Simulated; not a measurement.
## Offsets and T(E) for GaAs/AlAs

Wanted: offsets, T(E) and decay with thickness for GaAs/AlAs. The lead is GaAs zinc blende(001) and the layer set into it AlAs zinc blende(001), on a common net of side 4.066 Å (+0.0 % and +0.4 % against typed lattice constants near PBE's). Layer spacings come from each crystal relaxed along the normal on that net, and the joins take bond lengths estimated from both crystals. The first steps treat the bulk crystals alone. A measured valence offset exists (0.57 eV, GaAs higher) and is compared at the end.

Calculated with an electronic-structure code; PBE DFT, plane waves, PAW files, in the first sound run; inputs show where later runs differ.

**1. Starting point**

Symmetry: F-43m, No. 216, cubic system. Conventional cell: a = 5.750 Å, b = 5.750 Å, c = 5.750 Å, α = 90.00°, β = 90.00°, γ = 90.00°. Ga has 4 As at 2.49 Å nearest. As has 4 Ga at 2.49 Å nearest. Farther neighbours are not listed.

As a file:

```cif
data_structure
_symmetry_space_group_name_H-M 'P 1'
_symmetry_Int_Tables_number 1
_cell_length_a 4.0660
_cell_length_b 4.0660
_cell_length_c 5.7499
_cell_angle_alpha 90.000
_cell_angle_beta 90.000
_cell_angle_gamma 90.000
_cell_volume 95.06
loop_
_atom_site_label
_atom_site_type_symbol
_atom_site_fract_x
_atom_site_fract_y
_atom_site_fract_z
_atom_site_occupancy
Ga1 Ga 0.00000 0.00000 0.00000 1
As2 As 0.50000 0.00000 0.25000 1
Ga3 Ga 0.50000 0.50000 0.50000 1
As4 As 0.00000 0.50000 0.75000 1
```

**2. Relaxing along the normal, strain 0, crystal GaAs zinc blende(001)**

The crystal is held to the common net and relaxed along the normal.

File input.yaml:

```yaml
crystal:
  lattice:
    - [4.066, 0.0, 0.0]
    - [0.0, 4.066, 0.0]
    - [0.0, 0.0, 5.7498653588]
  atoms:
    - { symbol: Ga, position: [0.0, 0.0, 0.0] }
    - { symbol: As, position: [0.5, 0.0, 0.25] }
    - { symbol: Ga, position: [0.5, 0.5, 0.5] }
    - { symbol: As, position: [0.0, 0.5, 0.75] }
kpoints:
  mp_grid: { grid: [6, 6, 4] }
scf:
  occupations: { method: fixed }
  max_iter: 120
hamiltonian:
  xc: pbe
output: {}
relax:
  f_tol: 0.01
  max_steps: 40
  cell: { fix: [a, b, angles] }
```

Command:

```bash
$ dft run input.yaml --threads 4 --pin off --max-ram 16384MiB --backend cpu --events-out ev --progress --plain --runs-dir out
```

Numbers of over 12 decimals in the logs are rounded to 6 here.

Log:

```text
Engine: dft, aarch64-unknown-linux-gnu
Pseudopotentials: kind: paw
Pseudopotential: Ga, paw, valence charge 13, recommended cutoff 420 eV (normal), Ga.paw
Pseudopotential: As, paw, valence charge 15, recommended cutoff 420 eV (normal), As.paw
Functional definition: PBE
  parameter kappa = 0.804
  parameter beta = 0.066725
  exchange = pbe_x(kappa = kappa, mu = beta*pi^2/3)
  correlation = pbe_c(beta = beta)
Crystal: 4 atoms, lattice volume = 95.059 Å³
Basis set: ecut = 420 eV, 1875 PW (Γ), exchange–correlation on 60×60×80 points (8 copies of the dense FFT grid, shifted against one another)
Bands: 34, of which v1, the nominal top of the filled ones, is band 28 counted from 1 (27 counted from 0)
Symmetry: 16 space group operations
Space group: I-4m2 (ITA 119), of the structure as read, at distance tolerance 4.6e-5 Å
k-points: 30 of 144 (time reversal used)
Non-local potential: Ga, projectors of the file, l = 0: 2, l = 1: 2, l = 2: 3, l = 3: 1
Non-local potential: As, projectors of the file, l = 0: 2, l = 1: 2, l = 2: 3, l = 3: 1
PAW form: soft (Blöchl's): semilocal exchange-correlation on the pseudo side does not see the compensation charge
PAW one-centre angular grid: Ga, 590 points (default); XC on 64 Gauss nodes
PAW one-centre angular grid: As, 590 points (default); XC on 64 Gauss nodes
Initial density: superposition of atomic densities (neutral atoms: chi_scale 0, normalization atom), corrected by the library's trained network
Initial wavefunctions: pseudopotential atomic-orbital guess
Functional: x = pbe(κ = 0.804, μ = 0.219515), c = pbe(β = 0.066725)
SCF iter   1: F=—  HF=-17279.705024 eV  |F-HF|=—  |Δ(HF+E_count)|=         —  Δρ=1.76e-3  dr2=5.19e-3  ethr=1.77e-3  ⟨swp⟩=4.4  Hψ=3332  notcnv=0  defer=103
preconditioner: auto → Resta (q_TF=auto, 2.498 Å⁻¹)  ε∞=3.5  [insulator: Δε(μ)=0.133 eV  Ē_g=14.470 eV  n_scr=28 (ndim 8)  ℏωp=22.9 eV  f_vac=0.103  ε∞_Penn≈3.5]
SCF iter   2: F=—  HF=-17279.702384 eV  |F-HF|=—  |Δ(HF+E_count)|=   2.64e-3  Δρ=9.71e-4  dr2=1.39e-3  ethr=9.27e-6  ⟨swp⟩=2.0  Hψ=1860  notcnv=0  defer=120
SCF iter   3: F=—  HF=-17279.702298 eV  |F-HF|=—  |Δ(HF+E_count)|=   8.64e-5  Δρ=5.04e-4  dr2=3.07e-4  ethr=2.48e-6  ⟨swp⟩=2.0  Hψ=1566  notcnv=0  defer=90
automatic band count: iteration 3 solves 33 bands in place of 34: the levels show a gap, and the empty bands left out lie too high to hold charge; the band table lists the bands solved (type scf.n_extra_bands for more)
SCF iter   4: F=—  HF=-17279.702247 eV  |F-HF|=—  |Δ(HF+E_count)|=   5.08e-5  Δρ=1.98e-4  dr2=5.25e-5  ethr=5.49e-7  ⟨swp⟩=2.0  Hψ=1541  notcnv=0  defer=88
SCF iter   5: F=—  HF=-17279.702290 eV  |F-HF|=—  |Δ(HF+E_count)|=   4.30e-5  Δρ=7.03e-5  dr2=4.25e-6  ethr=9.38e-8  ⟨swp⟩=2.0  Hψ=1506  notcnv=0  defer=25
SCF iter   6: F=—  HF=-17279.702293 eV  |F-HF|=—  |Δ(HF+E_count)|=   2.74e-6  Δρ=1.17e-5  dr2=1.33e-7  ethr=7.60e-9  ⟨swp⟩=2.0  Hψ=1806  notcnv=0  defer=44
SCF iter   7: F=-17279.702293 eV  HF=-17279.702293 eV  |F-HF|=1.09e-8  |Δ(HF+E_count)|=   2.80e-7  Δρ=4.96e-6  dr2=1.86e-8  ethr=1.79e-10  ⟨swp⟩=4.0  Hψ=3625  notcnv=0
SCF 1 converged in 7 iterations: F = -17279.702293 eV  dr2 = 1.86e-8
  greatest PAW one-centre occupation: 0.999 electrons in one spin orbital (limit 2), on the As atom at site 3 (counted from 0), in its partial waves of l = 2
relax step   1: F+E_penalty+E_count = -17279.70229287 eV  Δ(F+E_penalty+E_count) = +0.000e0 eV  max|allowed force component| = 7.665e-17 eV/Å  Δτ_max = 0.0000 Å  P = -0.186 GPa  Ω = 95.059 Å³  fix = [a, b, alpha, beta, gamma]  reactions: a -0.118, b -0.118 GPa  (7 SCF iters, dr2 threshold 1.00e-7 eV, accepted)
Crystal: 4 atoms, lattice volume = 94.763 Å³
Initial density: handed on by an earlier stage of this run
Initial wavefunctions: those handed on with the density
iter 1 solved again at ethr=4.67e-8 eV; its pass at ethr=3.10e-3 eV (dr2=2.62e-5 eV) is discarded
SCF iter   1: F=—  HF=-17279.702657 eV  |F-HF|=—  |Δ(HF+E_count)|=         —  Δρ=1.62e-4  dr2=2.34e-5  ethr=4.67e-8  ⟨swp⟩=3.1  Hψ=4574  notcnv=0  defer=53
automatic band count: iteration 1 solves 32 bands in place of 34: the levels show a gap, and the empty bands left out lie too high to hold charge; the band table lists the bands solved (type scf.n_extra_bands for more)
preconditioner: auto → Resta (q_TF=auto, 2.499 Å⁻¹)  ε∞=3.8  [insulator: Δε(μ)=0.154 eV  Ē_g=13.661 eV  n_scr=28 (ndim 8)  ℏωp=22.9 eV  f_vac=0.091  ε∞_Penn≈3.8]
SCF iter   2: F=—  HF=-17279.702660 eV  |F-HF|=—  |Δ(HF+E_count)|=   2.41e-6  Δρ=9.94e-5  dr2=9.74e-6  ethr=4.18e-8  ⟨swp⟩=1.0  Hψ=960  notcnv=0  defer=54
SCF iter   3: F=-17279.702661 eV  HF=-17279.702661 eV  |F-HF|=8.47e-8  |Δ(HF+E_count)|=   1.07e-6  Δρ=1.28e-5  dr2=1.69e-7  ethr=4.63e-10  ⟨swp⟩=3.0  Hψ=3923  notcnv=0
SCF 2 converged in 3 iterations: F = -17279.702661 eV  dr2 = 1.69e-7
relax step   2: F+E_penalty+E_count = -17279.70266075 eV  Δ(F+E_penalty+E_count) = -3.679e-4 eV  max|allowed force component| = 3.903e-17 eV/Å  Δτ_max = 0.0000 Å  P = +0.004 GPa  Ω = 94.763 Å³  energy of the carried Pulay correction = +5.980e-5 eV  fix = [a, b, alpha, beta, gamma]  reactions: a +0.012, b +0.012 GPa  (3 SCF iters, dr2 threshold 2.60e-7 eV, accepted)
Initial wavefunctions: pseudopotential atomic-orbital guess (no wavefunctions were taken with the density)
iter 1 solved again at ethr=1.83e-7 eV; its pass at ethr=3.10e-3 eV (dr2=1.02e-4 eV) is discarded
SCF iter   1: F=—  HF=-17279.702597 eV  |F-HF|=—  |Δ(HF+E_count)|=         —  Δρ=1.25e-5  dr2=1.56e-7  ethr=1.83e-7  ⟨swp⟩=2.0  Hψ=5471  notcnv=0  defer=120
preconditioner: auto → Resta (q_TF=auto, 2.499 Å⁻¹)  ε∞=3.5  [insulator: Δε(μ)=0.153 eV  Ē_g=14.472 eV  n_scr=28 (ndim 8)  ℏωp=22.9 eV  f_vac=0.092  ε∞_Penn≈3.5]
SCF iter   2: F=—  HF=-17279.702599 eV  |F-HF|=—  |Δ(HF+E_count)|=   2.49e-6  Δρ=8.84e-6  dr2=7.05e-8  ethr=2.79e-10  ⟨swp⟩=2.0  Hψ=1805  notcnv=0  defer=64
SCF iter   3: F=—  HF=-17279.702599 eV  |F-HF|=—  |Δ(HF+E_count)|=   8.09e-8  Δρ=4.80e-6  dr2=2.89e-8  ethr=1.26e-10  ⟨swp⟩=2.8  Hψ=1496  notcnv=0  defer=64
SCF iter   4: F=—  HF=-17279.702600 eV  |F-HF|=—  |Δ(HF+E_count)|=   5.93e-8  Δρ=1.15e-6  dr2=1.54e-9  ethr=5.16e-11  ⟨swp⟩=2.0  Hψ=1502  notcnv=0  defer=64
SCF iter   5: F=—  HF=-17279.702600 eV  |F-HF|=—  |Δ(HF+E_count)|=  5.86e-10  Δρ=5.24e-7  dr2=1.96e-10  ethr=2.74e-12  ⟨swp⟩=2.0  Hψ=1805  notcnv=0  defer=64
SCF iter   6: F=-17279.702600 eV  HF=-17279.702600 eV  |F-HF|=1.46e-11  |Δ(HF+E_count)|=  3.09e-10  Δρ=1.23e-7  dr2=1.05e-11  ethr=1.00e-12  ⟨swp⟩=4.4  Hψ=3674  notcnv=0
SCF 3 converged in 6 iterations: F = -17279.702600 eV  dr2 = 1.05e-11
relax step   3: F+E_penalty+E_count = -17279.70259951 eV  Δ(F+E_penalty+E_count) = +6.125e-5 eV  max|allowed force component| = 4.163e-17 eV/Å  Δτ_max = 0.0000 Å  P = +0.004 GPa  Ω = 94.763 Å³  fix = [a, b, alpha, beta, gamma]  reactions: a +0.012, b +0.012 GPa  stress off target by 1.13e-2 GPa on what of the cell is left free  SCF on the basis re-selected at this cell (its energy is not comparable with the rows above)  (6 SCF iters)
basis re-selected at this cell: Δ(F+E_penalty+E_count) = +6.125e-5 eV, ΔP = -0.000 GPa vs the last step (what re-selecting the basis moved, of the pressure what is left beyond the Pulay correction that the steps carried, after the strain that the cell walked since its last selection, with what the two solves' SCF thresholds leave and, on support functions, any second-order correction that the steps lacked; it is no m [...]
SCF converged after 6 iterations
Free energy (F): -17279.702600 eV
Harris-Foulkes:  -17279.702600 eV  (|F-HF|=1.46e-11)
Internal energy: -17279.702600 eV  (E = F + TS)
E sigma→0 (E₀):  -17279.702600 eV
Fermi energy:    7.564129 eV
--- Per-component energies (eV) ---
  E_band       = -654.317663
  E_kinetic    = 436.435185
  E_local      = -7969.013982  (includes V_loc(G=0)·N_el)
  E_nonlocal   = -491.447645
  E_hartree    = 4001.457450
  E_xc         = -295.646899
  E_vxc        = -273.242158  (∫ρ·V_xc dr)
  E_paw        = -7648.978142  (= ΣΔE_a)
  E_vpaw       = -359.963535  (= ΣTr[D̂ρ^β])
  E_aug_tail   = -0.000218  (compensation charges beyond the density's cutoff)
  E_ewald      = -5312.508348
  E_smearing   = -0.000000  (= −TS)
  E_closure    = 0.000000  (closes the sum)
  Σ components = -17279.702600   (vs F -17279.702600, Δ=0.00e0)
--- Forces (eV/Å), atoms counted from 1 ---
  atom   1  Ga     0.00000000    -0.00000000     0.00000000
  atom   2  As    -0.00000000     0.00000000     0.00000000
  atom   3  Ga     0.00000000    -0.00000000     0.00000000
  atom   4  As    -0.00000000     0.00000000     0.00000000
  max |Σ_I F_I| component: 1.02e-16 eV/Å
--- Stress (GPa, compression-positive) ---
        0.011673      -0.000000       0.000000
       -0.000000       0.011673       0.000000
        0.000000       0.000000      -0.011338
  P = ⅓ Tr σ = 0.0040 GPa (0.040 kbar)
--- Relaxed structure (2 steps of the walk, 2 accepted, 1 SCFs on fresh bases) ---
  F+E_penalty+E_count = -17279.70259951 eV   max|allowed force component| = 4.163e-17 eV/Å   (the final SCF, on the basis selected at the relaxed cell)
  cell:  # Å, volume = 94.7630 Å³
    - [4.066, 0, 0]
    - [0, 4.066, 0]
    - [0, 0, 5.731970]
  atoms:
    - { symbol: Ga, position: [0, 0, 0] }
    - { symbol: As, position: [0.500000, 0, 0.25] }
    - { symbol: Ga, position: [0.500000, 0.500000, 0.5] }
    - { symbol: As, position: [0, 0.500000, 0.750000] }
```

Run time: 6 s. Hardware: 4 threads of Arm Neoverse V1, shared host; peak memory 0.4 GiB; 21 s of CPU time.

The steps of the relaxation:

```tsv
step	energy less that of the first step (eV)	largest force component (eV/Å)	pressure (GPa)	volume (Å³)
1	0.0000	0.0000	-0.19	95.06
2	-0.0004	0.0000	0.00	94.76
3*	-0.0003	0.0000	0.00	94.76
```

Relaxation steps marked * repeat the geometry before them on a plane-wave basis chosen anew for their cell, so energy and pressure can jump there.

Forces are held to the 16 operations that the run works with; a distortion that breaks them can't arise in this run.

```tsv
cell as run	before	after	change
a (Å)	4.066	4.066	+0.0 %
b (Å)	4.066	4.066	+0.0 %
c (Å)	5.750	5.732	-0.3 %
volume (Å³/atom)	23.76	23.69	-0.3 %
```

Final coordinates:

```xyz
4
Lattice="4.0660 0.0000 0.0000 0.0000 4.0660 0.0000 0.0000 0.0000 5.7320" Properties=species:S:1:pos:R:3 pbc="T T T"
Ga    0.0000    0.0000    0.0000
As    2.0330    0.0000    1.4330
Ga    2.0330    2.0330    2.8660
As    0.0000    2.0330    4.2990
```

Numbers from this step:

| Property | Result |
| --- | --- |
| free energy | -17279.7026 eV |
| Fermi energy | 7.564 eV |
| pressure | 0.004003 GPa |

**3. Band edges, strain 0, crystal GaAs zinc blende(001)**

The band edges of this cell are searched, off the mesh as well.

input.yaml, as its differences from that of step 2:

```diff
@@ -4,3 +4,3 @@
     - [0.0, 4.066, 0.0]
-    - [0.0, 0.0, 5.7498653588]
+    - [0.0, 0.0, 5.7319695586]
   atoms:
@@ -12,2 +12,3 @@
   mp_grid: { grid: [6, 6, 4] }
+  band_path: { path: [VBM, CBM], npoints: 24 }
 scf:
@@ -17,6 +18,7 @@
   xc: pbe
-output: {}
-relax:
-  f_tol: 0.01
-  max_steps: 40
-  cell: { fix: [a, b, angles] }
+output:
+  eigenvalues: true
+checkpoint:
+  write: GaAs.run
+  compress: false
+  write_wavefunctions: false
```

Log:

```text
[...]
Crystal: 4 atoms, lattice volume = 94.763 Å³
Basis set: ecut = 420 eV, 1875 PW (Γ)
Bands: 34, of which v1, the nominal top of the filled ones, is band 28 counted from 1 (27 counted from 0)
Symmetry: 16 space group operations
[...]
k-points: 30 of 144 (time reversal used)
[...]
SCF iter   1: F=—  HF=-17279.705324 eV  |F-HF|=—  |Δ(HF+E_count)|=         —  Δρ=1.76e-3  dr2=5.16e-3  ethr=1.77e-3  ⟨swp⟩=4.5  Hψ=3341  notcnv=0  defer=107
[...]
SCF iter   6: F=-17279.702601 eV  HF=-17279.702601 eV  |F-HF|=2.84e-7  |Δ(HF+E_count)|=   3.24e-6  Δρ=1.04e-5  dr2=8.90e-8  ethr=1.79e-10  ⟨swp⟩=7.9  Hψ=4331  notcnv=0
SCF 1 converged in 6 iterations: F = -17279.702601 eV  dr2 = 8.90e-8
[...]
NSCF: frozen V_eff on 40 k-points
[...]
SCF converged after 6 iterations
Free energy (F): -17279.702601 eV
[...]
Internal energy: -17279.702601 eV  (E = F + TS)
E sigma→0 (E₀):  -17279.702601 eV
Fermi energy:    7.564173 eV
[...]
--- Band table (eV; the first three rows and the last of 30) ---
  k-point 0: bands = [... 24 lower, 5.0278, 7.5482, 7.5482, 7.5642, 7.7178, 9.0981, 9.2164, 11.2718, ... 2 higher]
  k-point 1: bands = [... 24 lower, 5.2719, 5.5029, 6.9390, 6.9390, 9.0611, 9.6531, 9.8532, 10.6468, ... 2 higher]
  k-point 2: bands = [... 24 lower, 5.9657, 5.9657, 5.9657, 5.9657, 9.5475, 9.5475, 10.6951, 10.6951, ... 2 higher]
  k-point 29: bands = [... 24 lower, 4.2417, 4.2417, 4.4310, 4.4310, 11.9751, 11.9751, 12.2694, 12.2694, ... 2 higher]
```

Elapsed: 9.4 s, on 4 threads; peak memory 0.38 GiB.

Reading the cycles: dr2 is the Hartree energy of the density residual (eV), the measure of convergence; HF is the Harris–Foulkes estimate of the energy, which meets the free energy F at convergence.

Numbers from this step:

- gap on the k-mesh: 0.1537 eV
- gap on path: 0.1537 eV, by band count; negative where bands overlap
- edge places on path: 0, 0 1/A along the path

Levels at VBM (eV): -6.60, -2.54, -2.54, -0.02, -0.02, 0.00, 0.15, 1.53, 1.65, 3.71, 3.72, 3.72.

The searched edges give 0.154 eV, as on the mesh.

**4. Relaxing along the normal, strain 0.0035, crystal AlAs zinc blende(001)**

System of this step: AlAs. Symmetry: I-4m2, No. 119, tetragonal system. Conventional cell: a = 4.066 Å, b = 4.066 Å, c = 5.716 Å, α = 90.00°, β = 90.00°, γ = 90.00°. Nearest to Al lie 4 As at 2.48 Å. Nearest to As lie 4 Al at 2.48 Å. Farther neighbours are not listed.

The crystal is held to the common net and relaxed along the normal.

File input.yaml:

```yaml
crystal:
  lattice:
    - [4.066, 0.0, 0.0]
    - [0.0, 4.066, 0.0]
    - [0.0, 0.0, 5.7158653588]
  atoms:
    - { symbol: Al, position: [0.0, 0.0, 0.0] }
    - { symbol: As, position: [0.5, 0.0, 0.25] }
    - { symbol: Al, position: [0.5, 0.5, 0.5] }
    - { symbol: As, position: [0.0, 0.5, 0.75] }
kpoints:
  mp_grid: { grid: [6, 6, 4] }
scf:
  occupations: { method: fixed }
  max_iter: 120
hamiltonian:
  xc: pbe
output: {}
relax:
  f_tol: 0.01
  max_steps: 40
  cell: { fix: [a, b, angles] }
```

Log:

```text
[...]
Crystal: 4 atoms, lattice volume = 94.497 Å³
Basis set: ecut = 420 eV, 1875 PW (Γ), exchange–correlation on 60×60×80 points (8 copies of the dense FFT grid, shifted against one another)
Bands: 22, of which v1, the nominal top of the filled ones, is band 18 counted from 1 (17 counted from 0)
Symmetry: 16 space group operations
[...]
k-points: 30 of 144 (time reversal used)
[...]
SCF iter   1: F=—  HF=-10789.224869 eV  |F-HF|=—  |Δ(HF+E_count)|=         —  Δρ=1.75e-3  dr2=5.56e-3  ethr=1.77e-3  ⟨swp⟩=5.0  Hψ=2688  notcnv=0  defer=53
[...]
SCF iter   7: F=-10789.223109 eV  HF=-10789.223109 eV  |F-HF|=5.80e-9  |Δ(HF+E_count)|=   1.10e-7  Δρ=1.47e-6  dr2=2.08e-9  ethr=2.78e-10  ⟨swp⟩=4.0  Hψ=2108  notcnv=0
SCF 1 converged in 7 iterations: F = -10789.223109 eV  dr2 = 2.08e-9
[...]
relax step   1: F+E_penalty+E_count = -10789.22310853 eV  Δ(F+E_penalty+E_count) = +0.000e0 eV  max|allowed force component| = 7.936e-17 eV/Å  Δτ_max = 0.0000 Å  P = -0.358 GPa  Ω = 94.497 Å³  fix = [a, b, alpha, beta, gamma]  reactions: a -0.430, b -0.430 GPa  (7 SCF iters, dr2 threshold 1.00e-7 eV, accepted)
Crystal: 4 atoms, lattice volume = 94.302 Å³
[...]
SCF iter   4: F=-10789.223276 eV  HF=-10789.223276 eV  |F-HF|=6.63e-8  |Δ(HF+E_count)|=   1.02e-7  Δρ=6.57e-6  dr2=4.59e-8  ethr=3.21e-10  ⟨swp⟩=4.0  Hψ=2093  notcnv=0
SCF 2 converged in 4 iterations: F = -10789.223276 eV  dr2 = 4.59e-8
relax step   2: F+E_penalty+E_count = -10789.22327611 eV  Δ(F+E_penalty+E_count) = -1.676e-4 eV  max|allowed force component| = 1.071e-16 eV/Å  Δτ_max = 0.0000 Å  P = -0.222 GPa  Ω = 94.302 Å³  energy of the carried Pulay correction = +3.375e-5 eV  fix = [a, b, alpha, beta, gamma]  reactions: a -0.330, b -0.330 GPa  (4 SCF iters, dr2 threshold 1.16e-7 eV, accepted)
[...]
SCF iter   6: F=-10789.223240 eV  HF=-10789.223240 eV  |F-HF|=9.09e-12  |Δ(HF+E_count)|=  5.28e-11  Δρ=4.84e-8  dr2=2.10e-12  ethr=1.00e-12  ⟨swp⟩=4.0  Hψ=2100  notcnv=0
SCF 3 converged in 6 iterations: F = -10789.223240 eV  dr2 = 2.10e-12
relax step   3: F+E_penalty+E_count = -10789.22323968 eV  Δ(F+E_penalty+E_count) = +3.644e-5 eV  max|allowed force component| = 9.872e-17 eV/Å  Δτ_max = 0.0000 Å  P = -0.223 GPa  Ω = 94.302 Å³  fix = [a, b, alpha, beta, gamma]  reactions: a -0.331, b -0.331 GPa  stress off target by 5.94e-3 GPa on what of the cell is left free  SCF on the basis re-selected at this cell (its energy is not comparable with the rows above)  (6 SCF iters)
[...]
SCF converged after 6 iterations
Free energy (F): -10789.223240 eV
[...]
Internal energy: -10789.223240 eV  (E = F + TS)
E sigma→0 (E₀):  -10789.223240 eV
Fermi energy:    5.974676 eV
[...]
--- Stress (GPa, compression-positive) ---
       -0.330922       0.000000       0.000000
        0.000000      -0.330922       0.000000
        0.000000       0.000000      -0.005941
  P = ⅓ Tr σ = -0.2226 GPa (-2.226 kbar)
--- Relaxed structure (2 steps of the walk, 2 accepted, 1 SCFs on fresh bases) ---
[...]
cell:  # Å, volume = 94.3018 Å³
    - [4.066, 0.0, 0]
    - [0.0, 4.066, 0]
    - [0, 0, 5.704077]
  atoms:
    - { symbol: Al, position: [0, 0, 0] }
    - { symbol: As, position: [0.500000, 0, 0.25] }
    - { symbol: Al, position: [0.500000, 0.500000, 0.5] }
    - { symbol: As, position: [0, 0.500000, 0.75] }
```

Wall time 4.3 s (4 threads); peak memory 0.37 GiB.

Step by step:

```tsv
step	energy less that of the first step (eV)	largest force component (eV/Å)	pressure (GPa)	volume (Å³)
1	0.0000	0.0000	-0.36	94.50
2	-0.0002	0.0000	-0.22	94.30
3*	-0.0001	0.0000	-0.22	94.30
```

Relaxation steps marked * repeat the geometry before them on a plane-wave basis chosen anew for their cell, so energy and pressure can jump there.

The run keeps the 16 symmetry operations that it works with, so distortions that break them were not tested.

```tsv
conventional cell, symmetrised	before	after	change
a (Å)	4.066	4.066	+0.0 %
b (Å)	4.066	4.066	+0.0 %
c (Å)	5.716	5.704	-0.2 %
volume (Å³/atom)	23.62	23.58	-0.2 %
```

The relaxed structure:

```xyz
4
Lattice="4.0660 0.0000 0.0000 0.0000 4.0660 0.0000 0.0000 0.0000 5.7041" Properties=species:S:1:pos:R:3 pbc="T T T"
Al    0.0000    0.0000    0.0000
As    2.0330    0.0000    1.4260
Al    2.0330    2.0330    2.8520
As    0.0000    2.0330    4.2781
```

This step gave:

```
free energy  : -10789.2232 eV
Fermi energy : 5.975 eV
pressure     : -0.2226 GPa
```

The cell shrank by 0.2 % in volume.

[end of part 1 of 4]

[Logs are printed without paths, hosts, clocks, repeated set-up lines and the standing remarks that a program may print on its own settings, such as how far it seeks lower states.]

[Hosts, paths, dates, database ids (printed as entryN), source tags and the programs' standing remarks are cut or masked in the printed files.]
